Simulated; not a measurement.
Rows from a G0W0 calculation on SnGe (honeycomb monolayer) (G0W0 on PBEsol, plane waves, PAW; PAW set soft_1; 6×6×1 mesh, 126 empty bands, screening to 27 eV, PAW set soft_1 files), in eV. Spin-orbit coupling is left out.

```tsv
row	k	band	start	Σx	Σc at the solution	Vxc
A	(0.333, 0.333, 0.000)	c2	-0.360	-3.916	-3.584	-7.542
B	(0.333, 0.333, 0.000)	v1	-4.501	-11.093	0.292	-11.015
C	(0.333, 0.333, 0.000)	v2	-7.723	-13.887	2.738	-11.348
D	(0.333, 0.333, 0.000)	c1	-4.304	-8.345	-2.165	-10.747
```

**Question.** Give the quasiparticle energies and the shift of each level.

The quasiparticle equation reads E = start + Σx + Σc(E) − Vxc.

```tsv
row	E (eV)	shift (eV)
A	-0.319	+0.042
B	-4.286	+0.215
C	-7.523	+0.199
D	-4.067	+0.237
```

The gap over the computed points goes from 0.20 eV to 0.22 eV.

Limits: not at the basis limit; coarse mesh for a sheet; no spin-orbit coupling.

Measured cost: 15 s on 8 threads of Arm Neoverse V2, shared host (G0W0, PBEsol, SnGe, 2 atoms, k-mesh 6×6×1, cutoff 420 eV, 126 empty bands, screening cutoff 27 eV, contour deformation).

[Paths, hosts, dates, memory and timing lines, banners, echoed tables and standing remarks are left out of the program output.]

[Logs are printed without paths, hosts, clocks, repeated set-up lines and the standing remarks that a program may print on its own settings, such as how far it seeks lower states.]

[Runs of the session that timed out or met a known fault of the program may be left out.]

[Cells called generated may have been cut or substituted from an entry of the Crystallography Open Database or the Materials Project.]

[Hosts, paths, dates, database ids (printed as entryN), source tags and the programs' standing remarks are cut or masked in the printed files.]
